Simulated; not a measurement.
# Photoemission of a AlN sheet with a substitutional Pt in every 18 sites, part 5 of 5

Aim: core-level components, unfolded bands and work function of a AlN sheet with a substitutional Pt in every 18 sites. Spin–orbit coupling is left out of the bands throughout.

DFT, PBE, plane-wave PAW, default files, scalar-relativistic.

So far, work function, upper face (eV): step 3 (relaxing the atoms) 3.55; step 4 (bands, DOS and potential) 3.55. Also gap on the path (eV): step 2 (the plain sheet) 2.91.

## Step 6: Without the dipole correction

Leaving out the dipole correction shows the spurious field between unlike faces.

The input, input.yaml:

```yaml
crystal:
  lattice:
    - [9.378, 0.0, 0.0]
    - [-4.689, 8.1215862367, 0.0]
    - [0.0, 0.0, 14.6099874156]
  atoms:
    - { symbol: Pt, position: [0.2214929689, 0.1107940231, 0.5973853736], spin: 0.3 }
    - { symbol: Al, position: [0.7774810773, 0.5552029207, 0.4724789724] }
    - { symbol: "N", position: [0.8885803036, 0.1106424369, 0.4742118715] }
    - { symbol: Al, position: [0.4468835093, 0.2233470178, 0.4919676644], spin: 0.3 }
    - { symbol: Al, position: [0.4440087634, 0.8885674373, 0.4743477423] }
    - { symbol: "N", position: [0.5549068136, 0.4440148386, 0.4745806747] }
    - { symbol: Al, position: [0.4440139185, 0.5552237335, 0.4742867933] }
    - { symbol: Al, position: [0.7773234531, 0.888553753, 0.4742693308] }
    - { symbol: "N", position: [0.2219145939, 0.7777842212, 0.4742456137] }
    - { symbol: "N", position: [0.5548782463, 0.1106825063, 0.4745539356] }
    - { symbol: "N", position: [0.8884908442, 0.4441406469, 0.4718889558] }
    - { symbol: Al, position: [0.1094629506, 0.8861831769, 0.4912293995], spin: 0.3 }
    - { symbol: Al, position: [0.7774483264, 0.2220718543, 0.4724324259] }
    - { symbol: Al, position: [0.1105764034, 0.555177792, 0.4723148725] }
    - { symbol: "N", position: [0.8886265357, 0.777766384, 0.4742954877] }
    - { symbol: "N", position: [0.5551053771, 0.777447802, 0.4719576753] }
    - { symbol: Al, position: [0.109431588, 0.2230747814, 0.4910590748], spin: 0.3 }
    - { symbol: "N", position: [0.2219183238, 0.443908371, 0.4740256981] }
magnetization:
  spin_polarized: true
kpoints:
  mp_grid: { grid: [6, 6, 1] }
scf:
  occupations: { method: fermi_dirac, width: 0.03 }
  n_extra_bands: 22
hamiltonian:
  xc: pbe
  pseudopotentials: { kind: paw }
output:
  forces: true
  write_potential: true
  volumetric_format: []
  dos:
    projected:
      site_lists:
        centre: [0, 3, 11, 16]
        next_shell: [17, 5, 14, 9, 2, 8]
        far: [7, 4, 6, 13, 12, 15, 10, 1]
    de: 0.05
    e_range: [-30, 12]
    method: { smearing: { sigma: 0.15, scheme: gaussian } }
```

The run is started by

```bash
$ dft run input.yaml --threads 4 --pin off --max-ram 14336MiB --backend cpu --events-out ev --progress --plain --runs-dir out
```

Numbers of over 12 decimals in the logs are rounded to 6 here.

What it wrote:

```text
[...]
Crystal: 18 atoms, lattice volume = 1112.759 Å³
Basis set: ecut = 420 eV, 21721 PW (Γ), exchange–correlation on 128×128×200 points (8 copies of the dense FFT grid, shifted against one another)
Bands: 65, of which v1, the nominal top of the filled ones, is band 43 counted from 1 (42 counted from 0)
Symmetry: 1 space group operations
[...]
k-points: 20 of 36 (time reversal used)
[...]
Starting moments: Σ|m| = 1.2 μB on 4 of 18 sites
[...]
SCF iter   1: F=—  HF=-20474.242169 eV  |F-HF|=—  |Δ(HF+E_count)|=         —  Δρ=4.24e-2 (↑4.24e-2 ↓4.21e-2)  dr2=1.16e2  dr2_m=3.08e-2  M=0.572 μB ∫|m|=0.575 μB  β_m=0.30  ethr=3.10e-3  ⟨swp⟩=8.8  Hψ=12586  notcnv=0  defer=231
[...]
SCF iter  16: F=-20444.825712 eV  HF=-20444.825712 eV  |F-HF|=4.95e-10  |Δ(HF+E_count)|=   4.48e-9  Δρ=1.01e-7 (↑9.51e-8 ↓1.01e-7)  dr2=1.56e-10  dr2_m=5.80e-11  M=1.000 μB ∫|m|=1.110 μB  ethr=1.79e-12  ⟨swp⟩=8.6  Hψ=13861  notcnv=0
SCF 1 converged in 16 iterations: F = -20444.825712 eV  dr2 = 1.56e-10
[...]
SCF converged after 16 iterations
Magnetization: 1.0000 μB (43.0000 up, 42.0000 down)
Absolute magnetization: 1.1180 μB (∫|ρ↑−ρ↓|, with the PAW one-centre terms)
[...]
Per-site moments (μB) at R_I (Å): [(0.133289, 0.986807), (0.000846183, 0.743984), (0.00999871, 0.744032), (0.00702432, 0.746709), (4.103946644757737e-5, 0.744051), (0.00979079, 0.744078), (4.0979926888117896e-5, 0.744057), (3.9573188610633895e-5, 0.744032), (0.00989173, 0.744051), (0.00979231, 0.744121), (0.000519754, 0.743972), (0.00739486, 0.746882), (0.000847399, 0.743972), (0.000852587, 0.744025), (0.010003, 0.744038), (0.000577824, 0.744595), (0.00741898, 0.746860), (0.00990946, 0.744057)]
Free energy (F): -20444.825712 eV
[...]
Internal energy: -20444.825710 eV  (E = F + TS)
E sigma→0 (E₀):  -20444.825711 eV
Entropy (-TS):   -0.000002 eV (-0.000 meV/atom)
Fermi energy:    -0.956172 eV
[...]
--- Forces (eV/Å), atoms counted from 1 ---
  atom   1  Pt     0.00052281    -0.00237398     0.00666242
  atom   2  Al    -0.00038361     0.00079593    -0.00801141
  atom   3  N      0.00185128     0.00000354     0.00070356
  atom   4  Al     0.00544537     0.00368462    -0.01115465
  atom   5  Al     0.00118153     0.00169368     0.00016674
  atom   6  N      0.00062537     0.00104216     0.00394927
  atom   7  Al     0.00056971     0.00166026     0.00019390
  atom   8  Al    -0.00193963    -0.00070594    -0.00078604
  atom   9  N     -0.00107663     0.00005654     0.00293588
  atom  10  N      0.00022727    -0.00171018     0.00528641
  atom  11  N      0.00009753     0.00065210     0.00461508
  atom  12  Al     0.00245254    -0.01467963     0.00396363
  atom  13  Al     0.00110287    -0.00122952    -0.00816108
  atom  14  Al     0.00068790     0.00127356    -0.01222379
  atom  15  N      0.00043228     0.00106020     0.00129742
  atom  16  N     -0.00023923    -0.00103632     0.00139977
  atom  17  Al    -0.01022744     0.00975937     0.00476023
  atom  18  N     -0.00132227     0.00005514     0.00440546
  max |Σ_I F_I| component: 7.64e-6 eV/Å
--- Band table (eV; the first three rows and the last of 40) ---
  k-point 0 ↑: bands = [... 39 lower, -3.8043, -3.2925, -3.1308, -1.4652, 0.0972, 0.1033, 0.2517, 1.4513, ... 18 higher]
  k-point 1 ↑: bands = [... 39 lower, -3.6550, -3.3039, -3.1630, -1.4365, -0.1043, 0.0674, 0.4659, 1.4827, ... 18 higher]
  k-point 2 ↑: bands = [... 39 lower, -3.4669, -3.3555, -3.2487, -1.3672, -0.3452, 0.0082, 0.7661, 1.5046, ... 18 higher]
  k-point 19 ↓: bands = [... 39 lower, -3.4454, -3.3349, -3.3008, -0.4763, -0.2922, 0.1599, 1.1319, 1.4239, ... 18 higher]
```

Elapsed: 3 min, on 4 threads of Arm Neoverse V2, shared host; peak memory 3.4 GiB.

Residual by cycle:

cycle, log10 residual and a bar from the least value:
```
        1        2.1 ##############################
        2        1.8 #############################
        4       -0.9 #######################
        5       -1.4 #####################
        6       -1.7 ####################
        8       -3.7 ###############
        9       -4.4 ##############
       11       -5.8 ##########
       12       -6.9 #######
       13       -7.4 ######
       15       -8.8 ##
       16       -9.8
```

The run finished; it serves as a test, and its numbers are not taken as the result.

## Step 7: Constant-energy maps

Analysers record intensity over the zone at fixed energy, so the same weights are taken on a square grid of wave vectors.

input.yaml: that of step 6 with these lines changed.

```diff
@@ -38,10 +38,17 @@
   volumetric_format: []
-  dos:
-    projected:
-      site_lists:
-        centre: [0, 3, 11, 16]
-        next_shell: [17, 5, 14, 9, 2, 8]
-        far: [7, 4, 6, 13, 12, 15, 10, 1]
-    de: 0.05
-    e_range: [-30, 12]
-    method: { smearing: { sigma: 0.15, scheme: gaussian } }
+  eigenstates:
+    kpoints:
+      - [-0.1477867, 0.2138554, 0.0]
+      - [0.066992, 0.1064662, 0.0]
+      - [0.2817707, -0.0009233, 0.0]
+      - [0.4965494, -0.1083125, 0.0]
+      - [-0.2886719, -0.2157017, 0.0]
+      - [-0.0738935, -0.3230912, 0.0]
+      # [... 213 more points ...]
+      - [-0.2147787, 0.1073892, 0.0]
+      - [0.0, 0.0, 0.0]
+    e_range: [-3.0, 1.5]
+    unfold: { supercell_matrix: [[3, 0, 0], [0, 3, 0], [0, 0, 1]] }
+efield:
+  axis: 3
+  dipole_correction: true
```

What it wrote:

```text
[...]
Crystal: 18 atoms, lattice volume = 1112.759 Å³
Basis set: ecut = 420 eV, 21721 PW (Γ), exchange–correlation on 128×128×200 points (8 copies of the dense FFT grid, shifted against one another)
Bands: 65, of which v1, the nominal top of the filled ones, is band 43 counted from 1 (42 counted from 0)
Symmetry: 1 space group operations
k-points: 20 of 36 (time reversal used)
[...]
Starting moments: Σ|m| = 1.2 μB on 4 of 18 sites
[...]
SCF iter   1: F=—  HF=-20474.242169 eV  |F-HF|=—  |Δ(HF+E_count)|=         —  Δρ=4.24e-2 (↑4.24e-2 ↓4.21e-2)  dr2=1.16e2  dr2_m=3.08e-2  M=0.572 μB ∫|m|=0.575 μB  β_m=0.57  ethr=3.10e-3  p=-0.000 e·Å  D=-8.41e-9 V/Å  ΔV_dip=0.00 eV  dr2_dipole=2.57e-1  V_vac-E_F(+/−)=5.45/5.45 eV  ⟨swp⟩=8.8  Hψ=12586  notcnv=0  defer=231
[...]
SCF iter  16: F=-20444.824826 eV  HF=-20444.824826 eV  |F-HF|=5.35e-10  |Δ(HF+E_count)|=   1.33e-8  Δρ=1.01e-7 (↑1.01e-7 ↓9.19e-8)  dr2=1.70e-10  dr2_m=6.54e-11  M=1.000 μB ∫|m|=1.110 μB  ethr=1.31e-12  p=-0.090 e·Å  D=-1.47e-2 V/Å  ΔV_dip=0.21 eV  dr2_dipole=9.83e-12  V_vac-E_F(+/−)=3.55/3.34 eV  ⟨swp⟩=27.6  Hψ=25589  notcnv=0
SCF 1 converged in 16 iterations: F = -20444.824826 eV  dr2 = 1.70e-10
[...]
SCF converged after 16 iterations
Magnetization: 1.0000 μB (43.0000 up, 42.0000 down)
Absolute magnetization: 1.1177 μB (∫|ρ↑−ρ↓|, with the PAW one-centre terms)
[...]
Per-site moments (μB) at R_I (Å): [(0.133589, 0.986807), (0.000848086, 0.743984), (0.010028, 0.744032), (0.00702749, 0.746709), (4.1358989106245604e-5, 0.744051), (0.0098188, 0.744078), (4.130052416786931e-5, 0.744057), (3.989327474305033e-5, 0.744032), (0.00992096, 0.744051), (0.00982035, 0.744121), (0.00052411, 0.743972), (0.00739899, 0.746882), (0.000849308, 0.743972), (0.000854527, 0.744025), (0.010033, 0.744038), (0.000582542, 0.744595), (0.00742328, 0.746860), (0.00993885, 0.744057)]
Free energy (F): -20444.824826 eV
[...]
Internal energy: -20444.824824 eV  (E = F + TS)
E sigma→0 (E₀):  -20444.824825 eV
Entropy (-TS):   -0.000002 eV (-0.000 meV/atom)
Fermi energy:    -0.958738 eV
Dipole field:    D = -0.014704 V/Å  (p = -0.090421 e·Å, saw-weighted, corrected)
Work function:   Φ+ = 3.5526 eV   Φ− = 3.3378 eV
[...]
--- Forces (eV/Å), atoms counted from 1 ---
  atom   1  Pt     0.00055035    -0.00236245     0.00596789
  atom   2  Al    -0.00138801     0.00138629    -0.00179276
  atom   3  N     -0.00015210    -0.00011947    -0.00414553
  atom   4  Al     0.00062195     0.00090388    -0.00907199
  atom   5  Al     0.00030344     0.00220007     0.00590714
  atom   6  N      0.00148048     0.00278532    -0.00093296
  atom   7  Al     0.00057307     0.00064794     0.00593348
  atom   8  Al    -0.00104618    -0.00019255     0.00494548
  atom   9  N      0.00002834    -0.00158864    -0.00192839
  atom  10  N      0.00216367    -0.00184012     0.00040340
  atom  11  N      0.00009611     0.00065034    -0.00134944
  atom  12  Al     0.00242326    -0.00902500     0.00593730
  atom  13  Al     0.00111003    -0.00239328    -0.00194154
  atom  14  Al     0.00168806     0.00185561    -0.00600293
  atom  15  N     -0.00067600    -0.00060881    -0.00355204
  atom  16  N     -0.00024131    -0.00103877    -0.00465423
  atom  17  Al    -0.00532938     0.00689879     0.00673184
  atom  18  N     -0.00219925     0.00184175    -0.00045970
  max |Σ_I F_I| component: 6.53e-6 eV/Å
--- Band table (eV; the first three rows and the last of 40) ---
  k-point 0 ↑: bands = [... 39 lower, -3.8108, -3.3006, -3.1387, -1.4676, 0.0948, 0.1009, 0.2438, 1.4517, ... 18 higher]
  k-point 1 ↑: bands = [... 39 lower, -3.6623, -3.3121, -3.1709, -1.4389, -0.1080, 0.0650, 0.4590, 1.4817, ... 18 higher]
  k-point 2 ↑: bands = [... 39 lower, -3.4745, -3.3637, -3.2565, -1.3695, -0.3491, 0.0055, 0.7590, 1.4985, ... 18 higher]
  k-point 19 ↓: bands = [... 39 lower, -3.4532, -3.3426, -3.3082, -0.4787, -0.2966, 0.1569, 1.1230, 1.4122, ... 18 higher]
```

Elapsed: 27 min, on 4 threads; peak memory 12 GiB.

This step gave:

```yaml
gap_by_band_count: 0.6645 eV
```

A(k, E = +0.00 eV), total over kx and ky. Zero: Fermi level; centre [0, 0, 0]; axes [1, 0, 0], [0, 1, 0].

Values in eV⁻¹, 12 rows by 16 columns, each cell a mean:
```
0.0344 0.0282 0.0301 0.0295 0.0292 0.0300 0.0297 0.0283 0.0283 0.0297 0.0296 0.0288 0.0295 0.0301 0.0282 0.0344
0.0368 0.0301 0.0303 0.0287 0.0292 0.0289 0.0309 0.0313 0.0313 0.0309 0.0290 0.0291 0.0287 0.0303 0.0301 0.0370
0.0333 0.0280 0.0301 0.0304 0.0296 0.0300 0.0293 0.0281 0.0281 0.0293 0.0302 0.0296 0.0304 0.0301 0.0280 0.0335
0.0282 0.0283 0.0315 0.0300 0.0283 0.0294 0.0320 0.0346 0.0346 0.0320 0.0294 0.0283 0.0305 0.0319 0.0283 0.0286
0.0300 0.0307 0.0316 0.0275 0.0301 0.0376 0.0485 0.0544 0.0544 0.0485 0.0378 0.0303 0.0275 0.0316 0.0310 0.0301
0.0288 0.0292 0.0302 0.0294 0.0328 0.0465 0.0562 0.0593 0.0593 0.0562 0.0465 0.0328 0.0294 0.0302 0.0292 0.0288
0.0288 0.0292 0.0302 0.0294 0.0328 0.0465 0.0562 0.0593 0.0593 0.0562 0.0465 0.0328 0.0294 0.0302 0.0292 0.0288
0.0301 0.0310 0.0316 0.0275 0.0303 0.0378 0.0485 0.0544 0.0544 0.0485 0.0376 0.0301 0.0275 0.0316 0.0307 0.0300
0.0286 0.0283 0.0319 0.0305 0.0283 0.0294 0.0320 0.0346 0.0346 0.0320 0.0294 0.0283 0.0300 0.0315 0.0283 0.0282
0.0335 0.0280 0.0301 0.0304 0.0296 0.0302 0.0293 0.0281 0.0281 0.0293 0.0300 0.0296 0.0304 0.0301 0.0280 0.0333
0.0370 0.0301 0.0303 0.0287 0.0291 0.0290 0.0309 0.0313 0.0313 0.0309 0.0289 0.0292 0.0287 0.0303 0.0301 0.0368
0.0344 0.0282 0.0301 0.0295 0.0288 0.0296 0.0297 0.0283 0.0283 0.0297 0.0300 0.0292 0.0295 0.0301 0.0282 0.0344
```
Columns: kx (Å⁻¹) from -1.44 to 1.44; rows upwards: ky (Å⁻¹) from -1.44 to 1.44.

A(k, E = -0.50 eV), total over kx and ky. Zero: Fermi level; centre [0, 0, 0]; axes [1, 0, 0], [0, 1, 0].

Values in eV⁻¹, 12 rows by 16 columns, each cell a mean:
```
0.40 0.29 0.11 0.17 0.29 0.16 0.12 0.30 0.30 0.12 0.16 0.29 0.17 0.11 0.29 0.40
0.13 0.11 0.08 0.33 0.60 0.31 0.09 0.11 0.11 0.09 0.31 0.60 0.33 0.08 0.11 0.13
0.49 0.36 0.12 0.13 0.20 0.12 0.13 0.38 0.38 0.13 0.12 0.20 0.13 0.12 0.36 0.49
0.39 0.31 0.12 0.13 0.19 0.12 0.14 0.39 0.39 0.14 0.12 0.19 0.13 0.12 0.31 0.39
0.10 0.09 0.09 0.31 0.61 0.35 0.12 0.15 0.15 0.12 0.35 0.61 0.31 0.09 0.09 0.10
0.46 0.38 0.13 0.13 0.21 0.16 0.23 0.70 0.70 0.23 0.16 0.21 0.13 0.13 0.38 0.46
0.46 0.38 0.13 0.13 0.21 0.16 0.23 0.70 0.70 0.22 0.16 0.21 0.13 0.13 0.38 0.46
0.10 0.09 0.09 0.31 0.61 0.35 0.12 0.15 0.15 0.12 0.35 0.61 0.31 0.09 0.09 0.10
0.39 0.31 0.12 0.13 0.19 0.12 0.14 0.39 0.39 0.14 0.12 0.19 0.13 0.12 0.31 0.39
0.49 0.36 0.12 0.13 0.20 0.12 0.13 0.38 0.38 0.13 0.12 0.20 0.13 0.12 0.36 0.49
0.13 0.11 0.08 0.33 0.60 0.31 0.09 0.11 0.11 0.09 0.31 0.60 0.33 0.08 0.11 0.13
0.40 0.29 0.11 0.17 0.29 0.16 0.12 0.30 0.30 0.12 0.16 0.29 0.17 0.11 0.29 0.40
```
Columns: kx (Å⁻¹) from -1.44 to 1.44; rows upwards: ky (Å⁻¹) from -1.44 to 1.44.

In the map at +0.00 eV the intensity peaks 0.00 Å⁻¹ from the map's centre (the map runs past the first zone), and 100 % of the points pass 30 % of that peak; the grid step of 0.14 Å⁻¹ is coarse against sharp contours.

## Step 8: Summary of results

```
work function                                                                : 3.55 eV (other face 3.34 eV)
Pt 5d centre of the filled part above −10 eV, from the plotted curve, centre : -3.50 eV
Al core shifts among the listed atoms, from the last listed one              : +0.00 to +0.57 eV
N core shifts among the listed atoms, from the last listed one               : -0.30 to +0.00 eV
```

What this shows: The Fermi level of a AlN sheet with a substitutional Pt in every 18 sites lies 3.55 eV (other face 3.34 eV) below the vacuum. Core shifts: Al +0.00 to +0.57 eV; N -0.30 to +0.00 eV. Among the sites run, the most bound Al 2p level is that of Al2 (far), bonded to 3 N; the least bound, 0.57 eV shallower, that of Al4 (centre), bonded to 2 N. That is the order that electronegative neighbours give as a rule, though screening of the hole enters too. Among the sites run, the most bound N 1s level is that of N11 (far), bonded to 3 Al; the least bound, 0.30 eV shallower, that of N6 (next shell), bonded to 3 Al. At 21.2 eV the valence spectrum has its highest listed peaks within 10.8 eV at 2.5 eV (N 2p), 3.5 eV (N 2p) and 6.3 eV (N 2p). At 1486.7 eV the valence spectrum has its highest listed peak within 13 eV at 3.1 eV (Pt 5d). The shell named is the one with most of the intensity, cross sections included, not always the one with most states there. The state is magnetic, reached from one typed start; no other magnetic start was tried. Spin–orbit coupling is left out, which matters for the heavy atoms here. The program warns of density or levels in the vacuum in some of these runs, so vacuum levels and energy differences can be a little off.

[Logs are printed without paths, hosts, clocks, repeated set-up lines and the standing remarks that a program may print on its own settings, such as how far it seeks lower states.]

[Hosts, paths, dates, database ids (printed as entryN), source tags and the programs' standing remarks are cut or masked in the printed files.]

[Maps of the electrostatic potential energy from the program leave out the sawtooth potential of an applied field or a dipole correction, so their vacuum need not be flat; work functions include it.]
